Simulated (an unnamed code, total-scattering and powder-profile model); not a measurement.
# The PDF of Be5Ge2

Space group R3m (no. 160), a = 3.9571 Å, c = 17.7608 Å.

```
site  atom    x    y       z
  3a    Ge  1/3  2/3  0.1585
  3a    Ge    0    0  0.0035
  3a    Be  1/3  2/3  0.2892
  3a    Be    0    0  0.1324
  3a    Be  2/3  1/3  0.2059
  3a    Be    0    0  0.2590
  3a    Be  2/3  1/3  0.0818
```

A made-up structure: cell and coordinates come from a r2SCAN relaxation of a made-up starting structure.

Simulated PDF in the usual small-box form: Gaussian pair peaks weighted by bi bj/⟨b⟩² (atomic numbers for X-rays), the baseline −4πρ₀r, resolution damping and a Fourier cut at Qmax. Settings: X-ray weights (bi = Z), Uiso Ge 0.0097, Be 0.0139 Å², Qmax 25 Å⁻¹, Qdamp 0.03 Å⁻¹, Qbroad 0 Å⁻¹, δ₂ 2.5 Å², r up to 8.0 Å.

Predict G(r) up to 8 Å.

| maximum (Å) | G (Å⁻²) | heaviest pairs near it |
| --- | --- | --- |
| 2.39 | 1.9 | Ge–Be 2.289 to 2.435 Å, 6 per Ge on average |
| 3.94 | 10.6 | Ge–Ge 3.905 to 3.957 Å, 9 per Ge on average |

Weights bi bj/⟨b⟩² an atom pair: Ge–Ge 7.11, Ge–Be 0.89, Be–Be 0.11.

Further pairs under 3.3 Å, not among the heaviest above: Be–Be 2.204 Å, 0.4 per Be; Be–Be 2.243 Å, 0.8 per Be; Be–Be 2.347 Å, 1.2 per Be; Be–Be 2.455 Å, 1.2 per Be; Be–Be 2.472 Å, 1.2 per Be; Be–Be 2.631 Å, 1.2 per Be.

Maxima of clear prominence from the shortest distance on, r in Å (G in Å⁻²): 2.39 (1.9), 3.94 (10.6), 4.60 (0.8), 5.50 (-0.2), 6.28 (2.6), 6.81 (7.0), 7.48 (-1.5).

Measured cost: 18 s on 4 threads of AMD EPYC 9B45 (Zen 5), shared host (unnamed code, cell relaxation, r2SCAN, Be5Ge2, 7 atoms, k-mesh 8×8×8, cutoff 500 eV).

[Logs are printed without paths, hosts, clocks, repeated set-up lines and the standing remarks that a program may print on its own settings, such as how far it seeks lower states.]

[A formula made up here can match a known compound.]
